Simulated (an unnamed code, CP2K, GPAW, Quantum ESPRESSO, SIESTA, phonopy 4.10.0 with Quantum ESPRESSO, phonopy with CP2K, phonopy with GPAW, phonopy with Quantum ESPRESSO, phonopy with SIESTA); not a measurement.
## AlBiS3 (Pm-3m): frozen phonons in the unit cell

Wanted: relaxed cell and Γ modes of AlBiS3 (Pm-3m), from more than one program.

Program: Quantum ESPRESSO 7.5. Level of theory: DFT LDA, scalar-relativistic, plane waves, JTH PAW pseudopotentials (first level). Results are calculated unless marked as measured.

The structure was built from a prototype and need not be the compound's stable phase.

## 1. The structure

The structure is cubic, space group Pm-3m (No. 221). Conventional cell: a = 4.655 Å, b = 4.655 Å, c = 4.655 Å, α = 90.00°, β = 90.00°, γ = 90.00°. Bi has 12 S at 3.29 Å nearest. Al has 6 S at 2.33 Å nearest. S has 2 Al at 2.33 Å and 4 Bi at 3.29 Å nearest. Farther neighbours and most contacts between anions are not listed.

## 2. A probe with smearing

A cheap run with smearing and empty bands tells whether the crystal has a gap, which sets the smearing width and the k meshes later on.

This step: DFT LDA, scalar-relativistic, plane waves, PAW; PAW set soft_1 (unnamed code).

input.yaml reads:

```yaml
crystal:
  lattice:
    - [4.655, 0.0, 0.0]
    - [0.0, 4.655, 0.0]
    - [0.0, 0.0, 4.655]
  atoms:
    - { symbol: Bi, position: [0.0, 0.0, 0.0] }
    - { symbol: Al, position: [0.5, 0.5, 0.5] }
    - { symbol: S, position: [0.5, 0.5, 0.0] }
    - { symbol: S, position: [0.5, 0.0, 0.5] }
    - { symbol: S, position: [0.0, 0.5, 0.5] }
kpoints:
  mp_grid: { grid: [4, 4, 4] }
hamiltonian:
  xc: lda
  pseudopotentials: { kind: paw, paw: { folder: soft_1 }, xc_functional: pbe }
scf:
  occupations: { method: gaussian, width: 0.1 }
output:
  forces: true
  stress: true
  eigenvalues: true
```

The run is started by

```bash
$ dft run input.yaml --threads 4 --pin off --max-ram 9216MiB --backend cpu --events-out ev --progress --plain --runs-dir out
```

Numbers of over 12 decimals in the logs are rounded to 6 here.

Log:

```text
Engine: dft, aarch64-unknown-linux-gnu
Pseudopotentials: kind: paw
Pseudopotential: Bi, paw, valence charge 15, recommended cutoff 420 eV (normal), soft_1/Bi.paw
Pseudopotential: Al, paw, valence charge 3, recommended cutoff 420 eV (normal), soft_1/Al.paw
Pseudopotential: S, paw, valence charge 6, recommended cutoff 420 eV (normal), soft_1/S.paw
Functional definition: SPW92
  exchange = slater_x
  correlation = pw_c
Crystal: 5 atoms, lattice volume = 100.869 Å³
Basis set: ecut = 420 eV, 1935 PW (Γ)
Bands: 23, of which v1, the nominal top of the filled ones, is band 18 counted from 1 (17 counted from 0)
Symmetry: 48 space group operations
Space group: Pm-3m (ITA 221), of the structure as read, at distance tolerance 4.7e-5 Å
k-points: 10 of 64
Non-local potential: Bi, projectors of the file, l = 0: 2, l = 1: 2, l = 2: 2, l = 3: 1
Non-local potential: Al, projectors of the file, l = 0: 2, l = 1: 2, l = 2: 1
[...]
--- Forces (eV/Å), atoms counted from 1 ---
  atom   1  Bi    -0.00000000    -0.00000000    -0.00000000
  atom   2  Al     0.00000000    -0.00000000     0.00000000
  atom   3  S      0.00000000    -0.00000000    -0.00000000
  atom   4  S     -0.00000000     0.00000000     0.00000000
  atom   5  S      0.00000000    -0.00000000     0.00000000
  max |Σ_I F_I| component: 2.99e-30 eV/Å
--- Stress (GPa, compression-positive) ---
       -4.880634       0.000000       0.000000
        0.000000      -4.880634       0.000000
        0.000000       0.000000      -4.880634
  P = ⅓ Tr σ = -4.8806 GPa (-48.806 kbar)
--- Band table (eV; the first three rows and the last of 10) ---
  k-point 0: bands = [... 14 lower, 6.6028, 6.9120, 6.9120, 6.9120, 8.6382, 11.1673, 11.1673, 11.1673, ... 1 higher]
  k-point 1: bands = [... 14 lower, 5.8910, 6.5492, 7.0020, 7.0020, 9.5135, 10.2925, 10.4761, 10.4761, ... 1 higher]
  k-point 2: bands = [... 14 lower, 6.2425, 6.5341, 7.2802, 7.2802, 7.6543, 9.8407, 9.8407, 12.2932, ... 1 higher]
  k-point 9: bands = [... 14 lower, 6.7524, 8.4876, 8.4876, 8.4876, 11.2430, 11.2430, 11.2430, 12.5428, ... 1 higher]
[key lines of the parts left out:]
SCF converged after 7 iterations
Free energy (F): -15211.216330 eV
Fermi energy:    7.903188 eV
```

Run time: 1 s. Hardware: 4 threads of Arm Neoverse V2, shared host; peak memory 0.33 GiB; 2 s of CPU time.

Numbers from this step:

```
pressure          : -4.881 GPa
volume per atom   : 20.17 Å³
gap on the k-mesh : 0 eV
```

No gap opens on this mesh, so smearing is kept; the start stands at -4.9 GPa.

## 3. Relaxing the cell, Quantum ESPRESSO LDA

A level has its own equilibrium cell, which is sought here; levels that aren't relaxed below take the first one's cell. Plane waves with JTH PAW potentials: the basis doesn't move with the atoms and converges with the cutoff.

This step: DFT LDA, scalar-relativistic, plane waves, JTH PAW pseudopotentials (Quantum ESPRESSO 7.5).

relax.py reads:

```python
import os
import numpy as np
from ase.io import read, write
from ase.calculators.espresso import Espresso, EspressoProfile
from ase.constraints import FixSymmetry
from ase.optimize import BFGS
from ase.filters import FrechetCellFilter

def calculator(label):
    return Espresso(profile=EspressoProfile(command='mpirun -n 4 pw.x -nk 4', pseudo_dir=os.path.abspath('pseudo')), directory=label,
                    pseudopotentials={'Bi': 'Bi.upf', 'Al': 'Al.upf', 'S': 'S.upf'}, kpts=(8, 8, 8),
                    input_data=dict(ecutwfc=54.0, ecutrho=270.0, occupations='smearing', smearing='fd', degauss=0.00735, conv_thr=1e-10,
                                    mixing_beta=0.7, electron_maxstep=200, tprnfor=True, tstress=True))

atoms = read('POSCAR')
atoms.set_constraint(FixSymmetry(atoms, symprec=1e-3))
atoms.calc = calculator('relax')
opt = BFGS(FrechetCellFilter(atoms), trajectory='relax.traj')
if not opt.run(fmax=0.002, steps=80):
    raise RuntimeError('relaxation not converged')
print('cell', atoms.cell.cellpar().round(4), 'volume per atom', round(atoms.get_volume() / len(atoms), 4))
```

POSCAR reads:

```
Bi Al S 
 1.0000000000000000
     4.6550000000000002    0.0000000000000000    0.0000000000000000
     0.0000000000000000    4.6550000000000002    0.0000000000000000
     0.0000000000000000    0.0000000000000000    4.6550000000000002
 Bi  Al  S  
   1   1   3
Direct
  0.0000000000000000  0.0000000000000000  0.0000000000000000
  0.5000000000000000  0.5000000000000000  0.5000000000000000
  0.5000000000000000  0.5000000000000000  0.0000000000000000
  0.5000000000000000  0.0000000000000000  0.5000000000000000
  0.0000000000000000  0.5000000000000000  0.5000000000000000
```

The run is started by

```bash
$ python relax.py
```

Log:

```text
[clock times left out]
Step          Energy          fmax
BFGS:    0   -15140.077434        0.588098
BFGS:    1   -15140.091130        0.539546
BFGS:    2   -15140.156858        0.041403
BFGS:    3   -15140.157674        0.002222
BFGS:    4   -15140.157636        0.000227
cell [ 4.567  4.567  4.567 90.    90.    90.   ] volume per atom 19.051
```

The steps of the relaxation:

| step | energy less that of the first step (eV) | volume (Å³) |
| --- | --- | --- |
| 1 | 0.0000 | 100.87 |
| 2 | -0.0137 | 100.36 |
| 3 | -0.0794 | 94.89 |
| 4 | -0.0802 | 95.27 |
| 5 | -0.0802 | 95.25 |

| conventional cell, symmetrised | before | after | change |
| --- | --- | --- | --- |
| a (Å) | 4.655 | 4.567 | -1.9 % |
| b (Å) | 4.655 | 4.567 | -1.9 % |
| c (Å) | 4.655 | 4.567 | -1.9 % |
| volume (Å³/atom) | 20.17 | 19.05 | -5.6 % |

The relaxed structure:

```cif
data_structure
_symmetry_space_group_name_H-M 'P 1'
_symmetry_Int_Tables_number 1
_cell_length_a 4.5670
_cell_length_b 4.5670
_cell_length_c 4.5670
_cell_angle_alpha 90.000
_cell_angle_beta 90.000
_cell_angle_gamma 90.000
_cell_volume 95.25
loop_
_atom_site_label
_atom_site_type_symbol
_atom_site_fract_x
_atom_site_fract_y
_atom_site_fract_z
_atom_site_occupancy
Bi1 Bi 0.00000 0.00000 0.00000 1
Al2 Al 0.50000 0.50000 0.50000 1
S3 S 0.50000 0.50000 0.00000 1
S4 S 0.50000 0.00000 0.50000 1
S5 S 0.00000 0.50000 0.50000 1
```

Numbers from this step:

```
volume per atom : 19.05 Å³
```

The cutoff is raised for this step, since the stress converges more slowly than the forces and a low one would shrink the cell.

## 4. Displaced cells, Quantum ESPRESSO LDA (own cell)

At the zone centre all cells move alike, so single atoms of the unit cell are moved, by 0.03 Å along the few directions that symmetry leaves unlike.

forces.py reads:

```python
import os
import numpy as np
from ase.io import read, write
from ase.calculators.espresso import Espresso, EspressoProfile
from glob import glob

def calculator(label):
    return Espresso(profile=EspressoProfile(command='mpirun -n 4 pw.x -nk 4', pseudo_dir=os.path.abspath('pseudo')), directory=label,
                    pseudopotentials={'Bi': 'Bi.upf', 'Al': 'Al.upf', 'S': 'S.upf'}, kpts=(8, 8, 8),
                    input_data=dict(ecutwfc=40.0, ecutrho=200.0, occupations='smearing', smearing='fd', degauss=0.00735, conv_thr=1e-10,
                                    mixing_beta=0.7, electron_maxstep=200, tprnfor=True, tstress=False))

forces = []
for name in sorted(glob('POSCAR-*')):
    atoms = read(name, format='vasp')
    atoms.calc = calculator(name.replace('POSCAR', 'disp'))
    forces.append(atoms.get_forces())
    print(name, 'energy', round(atoms.get_potential_energy(), 6), 'eV  largest force', round(float(abs(forces[-1]).max()), 5), 'eV/A', flush=True)
np.save('forces.npy', np.array(forces))
```

POSCAR reads:

```
Bi Al S 
 1.0000000000000000
     4.5669796000000007    0.0000000000000000    0.0000000000000000
     0.0000000000000000    4.5669796000000007    0.0000000000000000
     0.0000000000000000    0.0000000000000000    4.5669796000000007
 Bi  Al  S  
   1   1   3
Direct
  0.0000000000000000  0.0000000000000000  0.0000000000000000
  0.5000000000000000  0.5000000000000000  0.5000000000000000
  0.5000000000000000  0.5000000000000000  0.0000000000000000
  0.5000000000000000  0.0000000000000000  0.5000000000000000
  0.0000000000000000  0.5000000000000000  0.5000000000000000
```

displace.py reads:

```python
import phonopy
from phonopy.interface.calculator import read_crystal_structure, write_supercells_with_displacements

cell, info = read_crystal_structure('POSCAR', interface_mode='vasp')
ph = phonopy.Phonopy(cell, supercell_matrix=[1, 1, 1], primitive_matrix='P')
ph.generate_displacements(distance=0.03)
write_supercells_with_displacements('vasp', ph.supercell, ph.supercells_with_displacements)
ph.save('phonopy_disp.yaml')
print(len(ph.supercells_with_displacements), 'displaced supercells of', len(ph.supercell), 'atoms')
```

The run is started by

```bash
$ python displace.py
$ python forces.py
```

Log:

```text
POSCAR-001 energy -15140.127247 eV  largest force 0.11694 eV/A
POSCAR-002 energy -15140.121551 eV  largest force 0.3265 eV/A
POSCAR-003 energy -15140.122374 eV  largest force 0.33926 eV/A
```

The largest force components lie between 0.12 and 0.34 eV/Å. The forces are taken at 40 Ry, well under the cutoff of the relaxation, so they carry a larger basis error.

## 5. Force constants by phonopy, Quantum ESPRESSO LDA (own cell)

Forces over shifts give the constants, symmetry fills in the rest, and the drift of the forces is removed so that the acoustic modes vanish at Γ.

phonons.py reads:

```python
import numpy as np
import phonopy

ph = phonopy.load('phonopy_disp.yaml', produce_fc=False, is_nac=False)
f = np.load('forces.npy')
ph.forces = f - f.mean(axis=1, keepdims=True)
ph.produce_force_constants()
ph.symmetrize_force_constants()
ph.run_qpoints([[0, 0, 0]])
print('THz', np.round(ph.qpoints.frequencies[0], 3))
ph.set_irreps([0, 0, 0], degeneracy_tolerance=0.05)
ph.show_irreps()
```

The run is started by

```bash
$ python phonons.py
```

Log:

```text
THz [-4.779 -4.779 -4.779 -4.522 -4.522 -4.522 -0.    -0.     0.     3.132
  3.132  3.132 14.066 14.066 14.066]

-------------------------------
  Irreducible representations
-------------------------------
q-point: [0. 0. 0.]
Point group: m-3m
Point group at q-point: m-3m

Original rotation matrices:

     1         2         3         4         5         6
 --------  --------  --------  --------  --------  --------
  1  0  0  -1  0  0   0 -1  0   0  1  0  -1  0  0   1  0  0
  0  1  0   0 -1  0   1  0  0  -1  0  0   0 -1  0   0  1  0
  0  0  1   0  0 -1   0  0  1   0  0 -1   0  0  1   0  0 -1

     7         8         9        10        11        12
 --------  --------  --------  --------  --------  --------
  0  1  0   0 -1  0   1  0  0  -1  0  0   0 -1  0   0  1  0
 -1  0  0   1  0  0   0 -1  0   0  1  0  -1  0  0   1  0  0
  0  0  1   0  0 -1   0  0 -1   0  0  1   0  0 -1   0  0  1

    13        14        15        16        17        18
 --------  --------  --------  --------  --------  --------
 -1  0  0   1  0  0   0  1  0   0 -1  0   0  0  1   0  0 -1
  0  1  0   0 -1  0   1  0  0  -1  0  0   1  0  0  -1  0  0
  0  0 -1   0  0  1   0  0 -1   0  0  1   0  1  0   0 -1  0

    19        20        21        22        23        24
 --------  --------  --------  --------  --------  --------
  0  0  1   0  0 -1   0  0  1   0  0 -1   0  0  1   0  0 -1
  0 -1  0   0  1  0  -1  0  0   1  0  0   0  1  0   0 -1  0
  1  0  0  -1  0  0   0 -1  0   0  1  0  -1  0  0   1  0  0

    25        26        27        28        29        30
 --------  --------  --------  --------  --------  --------
  0  0 -1   0  0  1   0  0 -1   0  0  1   0  0 -1   0  0  1
  1  0  0  -1  0  0   0 -1  0   0  1  0  -1  0  0   1  0  0
  0 -1  0   0  1  0  -1  0  0   1  0  0   0  1  0   0 -1  0

    31        32        33        34        35        36
 --------  --------  --------  --------  --------  --------
  0  0 -1   0  0  1   0  1  0   0 -1  0   1  0  0  -1  0  0
[...]
37        38        39        40        41        42
 --------  --------  --------  --------  --------  --------
[...]
43        44        45        46        47        48
 --------  --------  --------  --------  --------  --------
[...]
Transformation matrix:

 1.000  0.000  0.000
 0.000  1.000  0.000
 0.000  0.000  1.000

Rotation matrices after transformation matrix:

     E         i        C4        S4       C4^2       sgh
 --------  --------  --------  --------  --------  --------
[...]
C4        S4       C4^2       sgh       C2        sgd
 --------  --------  --------  --------  --------  --------
[...]
C4^2       sgh       C2        sgd       C3        S6
 --------  --------  --------  --------  --------  --------
[...]
C2        sgd       C3        S6        C4        S4
 --------  --------  --------  --------  --------  --------
[...]
C3        S6        C2        sgd       C3        S6
 --------  --------  --------  --------  --------  --------
[...]
C4        S4        C3        S6        C4        S4
 --------  --------  --------  --------  --------  --------
[...]
0  1  0   0 -1  0   0  0  1   0  0 -1   0  0  1   0  0 -1
  1  0  0  -1  0  0   1  0  0  -1  0  0   0 -1  0   0  1  0

    C3        S6        C2        sgd       C3        S6
 --------  --------  --------  --------  --------  --------
  0 -1  0   0  1  0  -1  0  0   1  0  0   0 -1  0   0  1  0
  0  0  1   0  0 -1   0  0  1   0  0 -1   0  0 -1   0  0  1
 -1  0  0   1  0  0   0  1  0   0 -1  0   1  0  0  -1  0  0

    C2        sgd       C3        S6        C4        S4
 --------  --------  --------  --------  --------  --------
 -1  0  0   1  0  0   0  1  0   0 -1  0   1  0  0  -1  0  0
  0  0 -1   0  0  1   0  0 -1   0  0  1   0  0 -1   0  0  1
  0 -1  0   0  1  0  -1  0  0   1  0  0   0  1  0   0 -1  0

Character table:

  1 (  -4.779): T2u
    ( 3,   0.0) ( 3, 180.0) ( 1, 180.0) ( 1,   0.0) ( 1, 180.0) ( 1,   0.0)
    ( 1, 180.0) ( 1,   0.0) ( 1, 180.0) ( 1,   0.0) ( 1,   0.0) ( 1, 180.0)
    ( 1, 180.0) ( 1,   0.0) ( 1,   0.0) ( 1, 180.0) ( 0,   0.0) ( 0,   0.0)
    ( 1,   0.0) ( 1, 180.0) ( 0,   0.0) ( 0,   0.0) ( 1, 180.0) ( 1,   0.0)
    ( 0,   0.0) ( 0,   0.0) ( 1,   0.0) ( 1, 180.0) ( 0,   0.0) ( 0,   0.0)
    ( 1, 180.0) ( 1,   0.0) ( 0,   0.0) ( 0,   0.0) ( 1, 180.0) ( 1,   0.0)
    ( 0,   0.0) ( 0,   0.0) ( 1,   0.0) ( 1, 180.0) ( 0,   0.0) ( 0,   0.0)
    ( 1,   0.0) ( 1, 180.0) ( 0,   0.0) ( 0,   0.0) ( 1, 180.0) ( 1,   0.0)

  4 (  -4.522): T1u
    ( 3,   0.0) ( 3, 180.0) ( 1,   0.0) ( 1, 180.0) ( 1, 180.0) ( 1,   0.0)
    ( 1,   0.0) ( 1, 180.0) ( 1, 180.0) ( 1,   0.0) ( 1, 180.0) ( 1,   0.0)
    ( 1, 180.0) ( 1,   0.0) ( 1, 180.0) ( 1,   0.0) ( 0,   0.0) ( 0,   0.0)
    ( 1, 180.0) ( 1,   0.0) ( 0,   0.0) ( 0,   0.0) ( 1,   0.0) ( 1, 180.0)
    ( 0,   0.0) ( 0,   0.0) ( 1, 180.0) ( 1,   0.0) ( 0,   0.0) ( 0,   0.0)
    ( 1,   0.0) ( 1, 180.0) ( 0,   0.0) ( 0,   0.0) ( 1,   0.0) ( 1, 180.0)
    ( 0,   0.0) ( 0,   0.0) ( 1, 180.0) ( 1,   0.0) ( 0,   0.0) ( 0,   0.0)
    ( 1, 180.0) ( 1,   0.0) ( 0,   0.0) ( 0,   0.0) ( 1,   0.0) ( 1, 180.0)

  7 (  -0.000): T1u
[...]
10 (   3.132): T1u
[...]
13 (  14.066): T1u
    ( 3,   0.0) ( 3, 180.0) ( 1,   0.0) ( 1, 180.0) ( 1, 180.0) ( 1,   0.0)
    ( 1,   0.0) ( 1, 180.0) ( 1, 180.0) ( 1,   0.0) ( 1, 180.0) ( 1,   0.0)
    ( 1, 180.0) ( 1,   0.0) ( 1, 180.0) ( 1,   0.0) ( 0,   0.0) ( 0,   0.0)
    ( 1, 180.0) ( 1,   0.0) ( 0,   0.0) ( 0,   0.0) ( 1,   0.0) ( 1, 180.0)
    ( 0,   0.0) ( 0,   0.0) ( 1, 180.0) ( 1,   0.0) ( 0,   0.0) ( 0,   0.0)
    ( 1,   0.0) ( 1, 180.0) ( 0,   0.0) ( 0,   0.0) ( 1,   0.0) ( 1, 180.0)
    ( 0,   0.0) ( 0,   0.0) ( 1, 180.0) ( 1,   0.0) ( 0,   0.0) ( 0,   0.0)
    ( 1, 180.0) ( 1,   0.0) ( 0,   0.0) ( 0,   0.0) ( 1,   0.0) ( 1, 180.0)
```

Numbers from this step:

| Item | Value |
| --- | --- |
| highest optical zone-centre mode (no LO-TO term) | 469.2 cm⁻¹ |
| lowest optical zone-centre mode | -159.4 cm⁻¹ |

No LO-TO term; unit eigenvectors of the mass-weighted matrix. The modes at Γ (shares of kinetic energy by element, %) (negative means imaginary):

| mode | frequency (cm⁻¹) | symmetry | Bi % | Al % | S % |
| --- | --- | --- | --- | --- | --- |
| 1 | -159.4 | T2u | 0 | 0 | 100 |
| 2 | -159.4 | T2u | 0 | 0 | 100 |
| 3 | -159.4 | T2u | 0 | 0 | 100 |
| 4 | -150.8 | T1u | 27 | 0 | 73 |
| 5 | -150.8 | T1u | 27 | 0 | 73 |
| 6 | -150.8 | T1u | 27 | 0 | 73 |
| 7 | 0.0 | T1u | 63 | 8 | 29 |
| 8 | 0.0 | T1u | 63 | 8 | 29 |
| 9 | 0.0 | T1u | 63 | 8 | 29 |
| 10 | 104.5 | T1u | 10 | 54 | 36 |
| 11 | 104.5 | T1u | 10 | 54 | 36 |
| 12 | 104.5 | T1u | 10 | 54 | 36 |
| 13 | 469.2 | T1u | 0 | 37 | 63 |
| 14 | 469.2 | T1u | 0 | 37 | 63 |
| 15 | 469.2 | T1u | 0 | 37 | 63 |

Displacements in mode 2 (-159.4 cm⁻¹), the largest set to 1:
```
Bi1  0.00  0.00  0.00
Al2  0.00  0.00  0.00
S3   0.08 -0.38  0.00
S4  -0.08  0.00  1.00
S5   0.00  0.38 -1.00
```

Displacements in mode 5 (-150.8 cm⁻¹), the largest set to 1:
```
Bi1  0.10 -0.21 -0.34
Al2  0.00 -0.01 -0.01
S3  -0.29  0.63  0.25
S4  -0.29  0.15  1.00
S5  -0.07  0.63  1.00
```

The lowest optical mode at Γ is imaginary, 159i cm⁻¹.

## 6. The level's own cell, GPAW LDA

A level has its own equilibrium cell, which is sought here; levels that aren't relaxed below take the first one's cell. Plane waves don't move with the atoms and converge with the cutoff; the PAW setups add fixed atomic parts.

This step: DFT LDA, scalar-relativistic, plane waves, GPAW PAW setups (GPAW 26.7.0).

relax.py reads:

```python
import os
import numpy as np
from ase.io import read, write
from gpaw import GPAW, PW, FermiDirac
from ase.constraints import FixSymmetry
from ase.optimize import BFGS
from ase.filters import FrechetCellFilter

def calculator(label):
    return GPAW(mode=PW(650), xc='LDA', kpts={'size': (8, 8, 8), 'gamma': True}, occupations=FermiDirac(0.1),
                convergence={'forces': 1e-4, 'density': 1e-7}, maxiter=200, txt=label + '.txt')

atoms = read('POSCAR')
atoms.set_constraint(FixSymmetry(atoms, symprec=1e-3))
atoms.calc = calculator('relax')
opt = BFGS(FrechetCellFilter(atoms), trajectory='relax.traj')
if not opt.run(fmax=0.002, steps=80):
    raise RuntimeError('relaxation not converged')
print('cell', atoms.cell.cellpar().round(4), 'volume per atom', round(atoms.get_volume() / len(atoms), 4))
```

POSCAR is that of step 4.

The run is started by

```bash
$ mpirun -n 4 gpaw python relax.py
```

Log:

```text
[clock times left out]
Step          Energy          fmax
BFGS:    0      -25.455592        0.044328
BFGS:    1      -25.455707        0.040114
BFGS:    2      -25.456226        0.000184
cell [ 4.5731  4.5731  4.5731 90.     90.     90.    ] volume per atom 19.1273
cell [ 4.5731  4.5731  4.5731 90.     90.     90.    ] volume per atom 19.1273
cell [ 4.5731  4.5731  4.5731 90.     90.     90.    ] volume per atom 19.1273
cell [ 4.5731  4.5731  4.5731 90.     90.     90.    ] volume per atom 19.1273
```

Relaxation path:

| step | energy less that of the first step (eV) | volume (Å³) |
| --- | --- | --- |
| 1 | 0.0000 | 95.25 |
| 2 | -0.0001 | 95.29 |
| 3 | -0.0006 | 95.64 |

| conventional cell, symmetrised | before | after | change |
| --- | --- | --- | --- |
| a (Å) | 4.567 | 4.573 | +0.1 % |
| b (Å) | 4.567 | 4.573 | +0.1 % |
| c (Å) | 4.567 | 4.573 | +0.1 % |
| volume (Å³/atom) | 19.05 | 19.13 | +0.4 % |

Final coordinates:

```
CELL_PARAMETERS angstrom
4.57307 0.00000 0.00000
0.00000 4.57307 0.00000
0.00000 0.00000 4.57307
ATOMIC_POSITIONS crystal
Bi 0.00000 0.00000 0.00000
Al 0.50000 0.50000 0.50000
S 0.50000 0.50000 0.00000
S 0.50000 0.00000 0.50000
S 0.00000 0.50000 0.50000
```

Numbers from this step:

- volume per atom: 19.13 Å³

Its volume is 0.4 % above that of the first level. The cutoff is raised for this step, since the stress converges more slowly than the forces and a low one would shrink the cell.

(Continued in part 2 of 3.)

[Host names and launcher messages were left out of these logs when they were recorded.]

[Logs are printed without paths, hosts, clocks, repeated set-up lines and the standing remarks that a program may print on its own settings, such as how far it seeks lower states.]

[Hosts, paths, dates, database ids (printed as entryN), source tags and the programs' standing remarks are cut or masked in the printed files.]
